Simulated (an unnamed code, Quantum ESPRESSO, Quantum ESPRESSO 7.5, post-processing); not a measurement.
# Band line-up of the CdS/CuI(110) superlattice, 5 + 5 layers, a = 5.89 Å

Aim: valence and conduction offsets of the CdS/CuI(110) superlattice, 5 + 5 layers, a = 5.89 Å from the line-up of mean potentials.

Main program and level: Quantum ESPRESSO 7.5; plane-wave DFT, LDA, GBRV ultrasoft pseudopotentials (cross-check by the unnamed code with PAW datasets).

This is a report of a sequence of runs, with most program output left out.

## 1. The structure

The cell holds 20 atoms: 5 Cd, 5 S, 5 Cu and 5 I. Cell: a = 5.890 Å, b = 4.165 Å, c = 20.824 Å, α = 90.0°, β = 90.0°, γ = 90.0°. Regions: CdS, 10 atoms (5 Cd and 5 S); CuI, 10 atoms (5 Cu and 5 I). The structure's axis is c.

## 2. The superlattice in the unnamed code, atoms held

The atoms stay on the ideal cubic sites, so that each half of the superlattice is the very crystal whose bulk edges are computed below.

Contents of input.yaml:

```yaml
crystal:
  lattice:
    - [5.89, 0.0, 0.0]
    - [0.0, 4.1648589412, 0.0]
    - [0.0, 0.0, 20.8242947059]
  atoms:
    - { symbol: Cd, position: [0.0, 0.0, 0.0] }
    - { symbol: S, position: [0.25, 0.5, 0.0] }
    - { symbol: Cd, position: [0.5, 0.5, 0.1] }
    - { symbol: S, position: [0.75, 0.0, 0.1] }
    - { symbol: Cd, position: [0.0, 0.0, 0.2] }
    - { symbol: S, position: [0.25, 0.5, 0.2] }
    - { symbol: Cd, position: [0.5, 0.5, 0.3] }
    - { symbol: S, position: [0.75, 0.0, 0.3] }
    - { symbol: Cd, position: [0.0, 0.0, 0.4] }
    - { symbol: S, position: [0.25, 0.5, 0.4] }
    - { symbol: Cu, position: [0.5, 0.5, 0.5] }
    - { symbol: I, position: [0.75, 0.0, 0.5] }
    - { symbol: Cu, position: [0.0, 0.0, 0.6] }
    - { symbol: I, position: [0.25, 0.5, 0.6] }
    - { symbol: Cu, position: [0.5, 0.5, 0.7] }
    - { symbol: I, position: [0.75, 0.0, 0.7] }
    - { symbol: Cu, position: [0.0, 0.0, 0.8] }
    - { symbol: I, position: [0.25, 0.5, 0.8] }
    - { symbol: Cu, position: [0.5, 0.5, 0.9] }
    - { symbol: I, position: [0.75, 0.0, 0.9] }
kpoints:
  mp_grid: { grid: [6, 8, 1] }
hamiltonian:
  xc: lda
scf:
  occupations: { method: fermi_dirac, width: 0.02 }
  convergence: { dr2_threshold: 1.0e-08 }
output:
  eigenvalues: true
  write_potential: true
  write_density: true
  volumetric_format: npy
checkpoint:
  write: relax.run
  compress: false
  write_wavefunctions: false
```

Launch:

```console
$ dft run input.yaml --threads 4 --pin off --max-ram 16384MiB --backend cpu --events-out ev --progress --plain --runs-dir out
```

The job ended after 94 s (4 threads of Arm Neoverse V1, shared host; peak memory 2.8 GiB; 6.2 min of CPU time).

Numbers from this step:

- free energy: -114500.9869 eV
- Fermi energy: 8.228 eV
- gap by band count: 0.6632 eV
- symmetry operations: 4

## 3. Self-consistent run of bulk CdS

Each bulk is run alone at the common lattice constant, to place its band edges against its own mean potential.

Level of this step: plane-wave DFT, LDA, GBRV ultrasoft pseudopotentials (Quantum ESPRESSO 7.5).

System of this step: CdS, zinc blende at a = 5.89 Å. The structure is cubic, space group F-43m (No. 216). The conventional cell has a = 5.890 Å, b = 5.890 Å, c = 5.890 Å, α = 90.00°, β = 90.00°, γ = 90.00°. Cd has 4 S at 2.55 Å nearest. Nearest to S lie 4 Cd at 2.55 Å. Farther neighbours and most contacts between anions are not listed.

Contents of a.in:

```
&control
  prefix = 'a'
  outdir = './out'
  pseudo_dir = './pseudo'
  calculation = 'scf'
  tprnfor = .true.
/
&system
  ibrav = 0
  nat = 4
  ntyp = 2
  ecutwfc = 40
  ecutrho = 200
  occupations = 'smearing'
  smearing = 'fd'
  degauss = 0.002
/
&electrons
  conv_thr = 1e-07
  mixing_beta = 0.5
  electron_maxstep = 120
/
ATOMIC_SPECIES
  Cd  112.4140  cd_lda_v1.uspp.F.UPF
  S   32.0600  s_lda_v1.4.uspp.F.UPF
CELL_PARAMETERS angstrom
  5.89000000000000 0.00000000000000 0.00000000000000
  0.00000000000000 4.16485894118876 0.00000000000000
  0.00000000000000 0.00000000000000 4.16485894118876
ATOMIC_POSITIONS crystal
  Cd  0.000000000000 0.000000000000 0.000000000000
  S   0.250000000000 0.500000000000 0.000000000000
  Cd  0.500000000000 0.500000000000 0.500000000000
  S   0.750000000000 0.000000000000 0.500000000000
K_POINTS automatic
  6 8 8 0 0 0
```

Launch:

```console
$ OMP_NUM_THREADS=1 mpirun -n 4 pw.x -nk 4 -in a.in > a.out
```

Numbers from this step:

```
free energy  : -3774.0814 eV
Fermi energy : 5.380 eV
```

The run needed 8 iterations to bring the estimated error under 1e-07 Ry.

## 4. Bands along a path of bulk CdS

A bands run reads the converged density and follows the path given under K_POINTS.

a.bands.in, as its differences from the input of step 3:

```diff
@@ -1,7 +1,6 @@
 &control
-  prefix = 'a'
+  prefix = 'a.bands'
   outdir = './out'
   pseudo_dir = './pseudo'
-  calculation = 'scf'
-  tprnfor = .true.
+  calculation = 'bands'
 /
@@ -16,2 +15,3 @@
   degauss = 0.002
+  nbnd = 26
 /
@@ -34,3 +34,9 @@
   S   0.750000000000 0.000000000000 0.500000000000
-K_POINTS automatic
-  6 8 8 0 0 0
+K_POINTS crystal_b
+6
+  0.0000000000 0.0000000000 0.0000000000 20
+  1.0000000000 0.0000000000 0.0000000000 1
+  0.0000000000 0.0000000000 0.0000000000 20
+  0.5000000000 0.0000000000 0.5000000000 1
+  0.0000000000 0.0000000000 0.0000000000 20
+  0.0000000000 0.5000000000 0.5000000000 1
```

Launch:

```console
$ cp -r out/a.save out/a.bands.save
$ cp out/a.xml out/a.bands.xml
$ OMP_NUM_THREADS=1 mpirun -n 4 pw.x -nk 4 -in a.bands.in > a.bands.out
```

Numbers from this step:

| Quantity | Value |
| --- | --- |
| valence top, on the run's zero | 4.977 eV |
| conduction bottom, on the run's zero | 5.747 eV |
| gap by band count | 0.7703 eV |

Band numbers count within the set of bands kept for display; the cell holds two formula units, so the X point along 001 folds onto the zone centre. Electronic bands along the path, in eV, zero at the Fermi level, which the smearing puts inside the gap; v1 is the highest filled band, c1 the lowest empty one:

| point | v4 | v3 | v2 | v1 | c1 | c2 | c3 | c4 |
| --- | --- | --- | --- | --- | --- | --- | --- | --- |
| L | -1.14 | -1.14 | -1.14 | -1.14 | 2.29 | 2.29 | 6.40 | 6.40 |
| halfway | -2.36 | -1.73 | -0.80 | -0.80 | 2.05 | 3.53 | 4.83 | 5.59 |
| Γ | -2.25 | -0.40 | -0.40 | -0.40 | 0.37 | 2.94 | 3.70 | 5.90 |
| halfway | -2.64 | -2.56 | -1.41 | -1.41 | 2.89 | 4.18 | 4.70 | 4.83 |
| X | -2.25 | -2.25 | -2.25 | -2.25 | 2.94 | 2.94 | 3.70 | 3.70 |

## 5. Potential by pp.x of bulk CdS

plot_num = 11 writes the bare and Hartree potential, whose mean serves as the common reference.

Contents of a.pot.in:

```
&inputpp
  prefix = 'a'
  outdir = './out'
  filplot = 'a.pot.dat'
  plot_num = 11
/
```

Launch:

```console
$ OMP_NUM_THREADS=1 mpirun -n 4 pp.x -in a.pot.in > a.pot.out
```

Electrostatic potential energy of an electron; zero at the Fermi level, which the smearing puts inside the gap. Table of potential energy, planar mean by z:

| z (Å) | potential energy, planar mean (eV) |
| --- | --- |
| 0.00 | -6.95 |
| 0.12 | -6.64 |
| 0.23 | -5.76 |
| 0.35 | -4.45 |
| 0.46 | -2.91 |
| 0.58 | -1.34 |
| 0.69 | 0.0260 |
| 0.81 | 1.06 |
| 0.93 | 1.73 |
| 1.04 | 1.97 |
| 1.16 | 1.73 |
| 1.27 | 1.06 |
| 1.39 | 0.0260 |
| 1.50 | -1.34 |
| 1.62 | -2.91 |
| 1.74 | -4.45 |
| 1.85 | -5.76 |
| 1.97 | -6.64 |
| 2.08 | -6.95 |
| 2.20 | -6.64 |
| 2.31 | -5.76 |
| 2.43 | -4.45 |
| 2.55 | -2.91 |
| 2.66 | -1.34 |
| 2.78 | 0.0260 |
| 2.89 | 1.06 |
| 3.01 | 1.73 |
| 3.12 | 1.97 |
| 3.24 | 1.73 |
| 3.36 | 1.06 |
| 3.47 | 0.0260 |
| 3.59 | -1.34 |
| 3.70 | -2.91 |
| 3.82 | -4.45 |
| 3.93 | -5.76 |
| 4.05 | -6.64 |

## 6. Planar and running averages of bulk CdS

A running mean over one period damps the atomic wiggles and leaves the mean of this pseudopotential's potential.

Contents of a.avg.in:

```
1
a.pot.dat
1.0
40
3
7.8704427465
```

Launch:

```console
$ OMP_NUM_THREADS=1 average.x < a.avg.in > a.avg.out
```

Read from the output:

* average.x's running mean over the crystal, on the run's own zero: 3.072 eV
* mean potential by an exact Fourier window over the crystal, on the run's own zero: 3.072 eV

Electrostatic potential energy of an electron; zero at the Fermi level, which the smearing puts inside the gap; window 4.1649 Å. The potential energy, running mean stays at -2.31 eV for z from 0 to 4.06 Å.

## 7. SCF with pw.x of bulk CuI

System of this step: CuI, zinc blende at a = 5.89 Å. Symmetry: F-43m, No. 216, cubic system. Conventional cell: a = 5.890 Å, b = 5.890 Å, c = 5.890 Å, α = 90.00°, β = 90.00°, γ = 90.00°. Cu has 4 I at 2.55 Å nearest. Nearest to I lie 4 Cu at 2.55 Å. Farther neighbours and most contacts between anions are not listed.

Contents of b.in:

```
&control
  prefix = 'b'
  outdir = './out'
  pseudo_dir = './pseudo'
  calculation = 'scf'
  tprnfor = .true.
/
&system
  ibrav = 0
  nat = 4
  ntyp = 2
  ecutwfc = 40
  ecutrho = 200
  occupations = 'smearing'
  smearing = 'fd'
  degauss = 0.002
/
&electrons
  conv_thr = 1e-07
  mixing_beta = 0.5
  electron_maxstep = 120
/
ATOMIC_SPECIES
  Cu  63.5460  cu_lda_v1.2.uspp.F.UPF
  I   126.9045  i_lda_v1.uspp.F.UPF
CELL_PARAMETERS angstrom
  5.89000000000000 0.00000000000000 0.00000000000000
  0.00000000000000 4.16485894118876 0.00000000000000
  0.00000000000000 0.00000000000000 4.16485894118876
ATOMIC_POSITIONS crystal
  Cu  0.000000000000 0.000000000000 0.000000000000
  I   0.250000000000 0.500000000000 0.000000000000
  Cu  0.500000000000 0.500000000000 0.500000000000
  I   0.750000000000 0.000000000000 0.500000000000
K_POINTS automatic
  6 8 8 0 0 0
```

Launch:

```console
$ OMP_NUM_THREADS=1 mpirun -n 4 pw.x -nk 4 -in b.in > b.out
```

Read from the output:

- free energy: -12741.9383 eV
- Fermi energy: 7.998 eV

## 8. Band structure of bulk CuI

b.bands.in, as its differences from the input of step 7:

```diff
@@ -1,7 +1,6 @@
 &control
-  prefix = 'b'
+  prefix = 'b.bands'
   outdir = './out'
   pseudo_dir = './pseudo'
-  calculation = 'scf'
-  tprnfor = .true.
+  calculation = 'bands'
 /
@@ -16,2 +15,3 @@
   degauss = 0.002
+  nbnd = 34
 /
@@ -34,3 +34,9 @@
   I   0.750000000000 0.000000000000 0.500000000000
-K_POINTS automatic
-  6 8 8 0 0 0
+K_POINTS crystal_b
+6
+  0.0000000000 0.0000000000 0.0000000000 20
+  1.0000000000 0.0000000000 0.0000000000 1
+  0.0000000000 0.0000000000 0.0000000000 20
+  0.5000000000 0.0000000000 0.5000000000 1
+  0.0000000000 0.0000000000 0.0000000000 20
+  0.0000000000 0.5000000000 0.5000000000 1
```

Launch:

```console
$ cp -r out/b.save out/b.bands.save
$ cp out/b.xml out/b.bands.xml
$ OMP_NUM_THREADS=1 mpirun -n 4 pw.x -nk 4 -in b.bands.in > b.bands.out
```

Read from the output:

| Item | Value |
| --- | --- |
| valence top, on the run's zero | 7.326 eV |
| conduction bottom, on the run's zero | 8.492 eV |
| gap by band count | 1.166 eV |

Band numbers count within the set of bands kept for display; the cell holds two formula units, so the X point along 001 folds onto the zone centre. The electronic bands at the labelled points (eV, zero at the Fermi level, which the smearing puts inside the gap; v1 is the highest filled band, c1 the lowest empty one):

| point | v4 | v3 | v2 | v1 | c1 | c2 | c3 | c4 |
| --- | --- | --- | --- | --- | --- | --- | --- | --- |
| L | -1.55 | -1.55 | -1.55 | -1.55 | 1.42 | 1.42 | 4.67 | 4.67 |
| halfway | -2.26 | -2.09 | -1.13 | -1.13 | 1.60 | 2.39 | 4.04 | 4.71 |
| Γ | -2.54 | -0.67 | -0.67 | -0.67 | 0.49 | 1.76 | 2.10 | 4.09 |
| halfway | -2.27 | -2.03 | -1.77 | -1.77 | 2.40 | 2.73 | 3.90 | 4.10 |
| X | -2.54 | -2.54 | -2.54 | -2.54 | 1.76 | 1.76 | 2.10 | 2.10 |

## 9. Potential by pp.x of bulk CuI

Contents of b.pot.in:

```
&inputpp
  prefix = 'b'
  outdir = './out'
  filplot = 'b.pot.dat'
  plot_num = 11
/
```

Launch:

```console
$ OMP_NUM_THREADS=1 mpirun -n 4 pp.x -in b.pot.in > b.pot.out
```

## 10. Macroscopic average of bulk CuI

Contents of b.avg.in:

```
1
b.pot.dat
1.0
40
3
7.8704427465
```

Launch:

```console
$ OMP_NUM_THREADS=1 average.x < b.avg.in > b.avg.out
```

Numbers from this step:

- average.x's running mean over the crystal, on the run's own zero: 1.878 eV
- mean potential by an exact Fourier window over the crystal, on the run's own zero: 1.878 eV

## 11. SCF with pw.x of the superlattice

The superlattice gives the step of the mean potential between the two crystals; (110) layers are neutral, so no field builds up.

System of this step: CdS/CuI(110) superlattice, 5 + 5 layers, a = 5.89 Å. The cell holds 20 atoms: 5 Cd, 5 S, 5 Cu and 5 I. Its edges and angles: a = 5.890 Å, b = 4.165 Å, c = 20.824 Å, α = 90.0°, β = 90.0°, γ = 90.0°. Regions: CdS, 10 atoms (5 Cd and 5 S); CuI, 10 atoms (5 Cu and 5 I). The structure's axis is c.

Contents of ab.in:

```
&control
  prefix = 'ab'
  outdir = './out'
  pseudo_dir = './pseudo'
  calculation = 'scf'
  tprnfor = .true.
/
&system
  ibrav = 0
  nat = 20
  ntyp = 4
  ecutwfc = 40
  ecutrho = 200
  occupations = 'smearing'
  smearing = 'fd'
  degauss = 0.002
/
&electrons
  conv_thr = 1e-07
  mixing_beta = 0.5
  electron_maxstep = 120
/
ATOMIC_SPECIES
  Cd  112.4140  cd_lda_v1.uspp.F.UPF
  S   32.0600  s_lda_v1.4.uspp.F.UPF
  Cu  63.5460  cu_lda_v1.2.uspp.F.UPF
  I   126.9045  i_lda_v1.uspp.F.UPF
CELL_PARAMETERS angstrom
  5.89000000000000 0.00000000000000 0.00000000000000
  0.00000000000000 4.16485894120000 0.00000000000000
  0.00000000000000 0.00000000000000 20.82429470590000
ATOMIC_POSITIONS crystal
  Cd  0.000000000000 0.000000000000 0.000000000000
  S   0.250000000000 0.500000000000 0.000000000000
  Cd  0.500000000000 0.500000000000 0.100000000000
  S   0.750000000000 0.000000000000 0.100000000000
  Cd  0.000000000000 0.000000000000 0.200000000000
  S   0.250000000000 0.500000000000 0.200000000000
  Cd  0.500000000000 0.500000000000 0.300000000000
  S   0.750000000000 0.000000000000 0.300000000000
  Cd  0.000000000000 0.000000000000 0.400000000000
  S   0.250000000000 0.500000000000 0.400000000000
  Cu  0.500000000000 0.500000000000 0.500000000000
  I   0.750000000000 0.000000000000 0.500000000000
  Cu  0.000000000000 0.000000000000 0.600000000000
  I   0.250000000000 0.500000000000 0.600000000000
  Cu  0.500000000000 0.500000000000 0.700000000000
  I   0.750000000000 0.000000000000 0.700000000000
  Cu  0.000000000000 0.000000000000 0.800000000000
  I   0.250000000000 0.500000000000 0.800000000000
  Cu  0.500000000000 0.500000000000 0.900000000000
  I   0.750000000000 0.000000000000 0.900000000000
K_POINTS automatic
  6 8 1 0 0 0
```

Launch:

```console
$ OMP_NUM_THREADS=1 mpirun -n 4 pw.x -nk 2 -in ab.in > ab.out
```

Numbers from this step:

```
free energy  : -41289.0366 eV
Fermi energy : 6.708 eV
```

The run needed 22 iterations to bring the estimated error under 1e-07 Ry; the largest force on any atom, held or free, is 2.36 eV/Å.

## 12. Electrostatic potential of the superlattice

Contents of ab.pot.in:

```
&inputpp
  prefix = 'ab'
  outdir = './out'
  filplot = 'ab.pot.dat'
  plot_num = 11
/
```

Launch:

```console
$ OMP_NUM_THREADS=1 mpirun -n 4 pp.x -in ab.pot.in > ab.pot.out
```

Electrostatic potential energy in the ca plane at fractional y = 0.000, with atoms of Cd and S and I and Cu within 0.2 Å of it. With pseudopotentials it is smooth inside the atoms' cores, unlike the true potential.

Ten even steps from '0' (-89 eV) to '9' (5 eV), each cell a mean:
```
45799999975446899999875456898899851048998899
66898778987667898778986667875468986678865578
88986225898889985237998888841026899999730037
99984002899999971005899999720004899998610016
99985104899999983016999999730015899999610026
99998657999999997568999999863247999999852358
99999999999999999999999999988789999999987789
99999999999999999999999999999999999999999999
99999999999999999999999999999999999999999999
99999999999999999999999999999999999999999999
99999999999999999999999999999999999999999999
99999999999999999999999999999999999999999999
99999999999999999999999999999999999999999999
77899999998778999999987778999999988789999999
55799999986556899999975557899999973268999999
35699999975445799999864346899999840028999999
```
Columns run along c (16.0 Å, from fractional 0.00 to 0.77 of the cell; values clipped at the 3rd and 97th percentile), rows up along a (5.9 Å). Atoms in or near the plane, at fractional coordinates: Cd at (0.00, 0.00), S at (0.10, 0.75), Cd at (0.20, 0.00), S at (0.30, 0.75), Cd at (0.40, 0.00), I at (0.50, 0.75), Cu at (0.60, 0.00), I at (0.70, 0.75).

## 13. Macroscopic average of the superlattice

Contents of ab.avg.in:

```
1
ab.pot.dat
1.0
200
3
7.8704427465
```

Launch:

```console
$ OMP_NUM_THREADS=1 average.x < ab.avg.in > ab.avg.out
```

Numbers from this step:

| Property | Result |
| --- | --- |
| average.x's running mean in the CdS layers, on the run's own zero | 3.974 eV |
| slope of the running mean in the CdS layers | -7.46e-4 eV/Å |
| mean potential by an exact Fourier window in the CdS layers, on the run's own zero | 3.974 eV |
| average.x's running mean in the CuI layers, on the run's own zero | 0.9898 eV |
| slope of the running mean in the CuI layers | 3.04e-4 eV/Å |
| mean potential by an exact Fourier window in the CuI layers, on the run's own zero | 0.9898 eV |

Electrostatic potential energy of an electron; zero at the Fermi level; window 4.1649 Å. Potential energy, running mean against z:

| z (Å) | potential energy, running mean (eV) |
| --- | --- |
| 0 | -3.50 |
| 1 | -2.83 |
| 2 | -2.75 |
| 3 | -2.73 |
| 4 | -2.73 |
| 5 | -2.73 |
| 6 | -2.74 |
| 7 | -2.79 |
| 8 | -3.13 |
| 9 | -4.11 |
| 10 | -4.53 |
| 11 | -5.52 |
| 12 | -5.70 |
| 13 | -5.72 |
| 14 | -5.72 |
| 15 | -5.72 |
| 16 | -5.72 |
| 17 | -5.70 |
| 18 | -5.59 |
| 19 | -4.68 |
| 20 | -4.18 |

## 14. Projected density of states

Projections on atomic orbitals tell which layers and orbitals hold the states near the zero of energy.

Contents of pdos.in:

```
&projwfc
  prefix = 'ab'
  outdir = './out'
  filpdos = 'pdos'
  Emin = 3.708
  Emax = 10.708
  DeltaE = 0.05
  ngauss = 0
  degauss = 0.006
/
```

Launch:

```console
$ OMP_NUM_THREADS=1 mpirun -n 4 projwfc.x -in pdos.in > pdos.out
```

This step gave:

```
spilling of the projection : 0.0067
```

The density of states has structure finer than the step of the table below, so its rows give means over 0.2 eV, whole bins alone (the curve runs from -3.00 to 3.55 eV). Peaks (eV: height): -2.55: 79.2, 2.90: 23.5.

Gaussian width 0.006 Ry; cut where the computed bands begin to run out. The density of states by energy, zero at the Fermi level; means over each step:

| energy (eV) | density of states (states/eV a cell) |
| --- | --- |
| -2.8 | 16.3 |
| -2.6 | 65.9 |
| -2.4 | 45.9 |
| -2.2 | 43.8 |
| -2.0 | 31.6 |
| -1.8 | 32.0 |
| -1.6 | 28.4 |
| -1.4 | 23.0 |
| -1.2 | 15.9 |
| -1.0 | 15.4 |
| -0.8 | 8.61 |
| -0.6 | 4.60 |
| -0.4 | 1.77 |
| -0.2 | 0.0886 |
| 0.0 | 0 |
| 0.2 | 0.0760 |
| 0.4 | 0.132 |
| 0.6 | 3.9e-4 |
| 0.8 | 0.221 |
| 1.0 | 0.633 |
| 1.2 | 0.746 |
| 1.4 | 0.159 |
| 1.6 | 1.14 |
| 1.8 | 4.73 |
| 2.0 | 3.97 |
| 2.2 | 4.43 |
| 2.4 | 7.00 |
| 2.6 | 11.9 |
| 2.8 | 16.6 |
| 3.0 | 17.5 |
| 3.2 | 14.6 |
| 3.4 | 11.3 |

Projected DOS an atom over height of the atomic layer and energy from the Fermi level. Columns are the atomic layers from the bottom up.

Ten even steps from '0' (0.00 states/eV) to '9' (6.68 states/eV), each cell a mean:
```
0000000000
0000001110
1000111111
0000000000
0000000000
0000000000
0000000000
0000000000
0000000000
0000000000
0000000000
0000000000
0000000000
0000000000
0000010001
0000021112
0000031113
1111142224
1111142224
1111154445
1111129992
1111100000
```
Columns: height of the atomic layer (Å) from 0 to 18.7; rows upwards: energy from the Fermi level (eV) from -3.00 to 3.55.

Löwdin valence electrons by atom:

| atom | Löwdin valence electrons (e) |
| --- | --- |
| Cd1 | 12.0 |
| S2 | 6.1 |
| Cd3 | 11.9 |
| S4 | 6.1 |
| Cd5 | 11.9 |
| S6 | 6.1 |
| Cd7 | 11.9 |
| S8 | 6.1 |
| Cd9 | 12.0 |
| S10 | 6.1 |
| Cu11 | 19.3 |
| I12 | 6.2 |
| Cu13 | 19.5 |
| I14 | 6.3 |
| Cu15 | 19.5 |
| I16 | 6.3 |
| Cu17 | 19.5 |
| I18 | 6.3 |
| Cu19 | 19.3 |
| I20 | 6.2 |

The atomic orbitals miss 0.7 % of the occupied states; for empty states the projections can miss much more.

## 15. The line-up

Each edge is taken over its own crystal's mean potential and then placed on the mean potential of those layers in the superlattice:

| crystal | valence top − mean (eV) | conduction bottom − mean (eV) | mean in the superlattice (eV) |
| --- | --- | --- | --- |
| CdS | 1.905 | 2.675 | 3.974 |
| CuI | 5.448 | 6.613 | 0.990 |

Valence offset = (5.448 + 0.990) − (1.905 + 3.974) = 0.559 eV; conduction offset = 0.955 eV.

(Part 1 of 2 ends here.)

[Logs are printed without paths, hosts, clocks, repeated set-up lines and the standing remarks that a program may print on its own settings, such as how far it seeks lower states.]

[Hosts, paths, dates, database ids (printed as entryN), source tags and the programs' standing remarks are cut or masked in the printed files.]

[Maps of the electrostatic potential energy from the unnamed code leave out the sawtooth potential of an applied field or a dipole correction, so their vacuum need not be flat; planar profiles and work functions include it.]
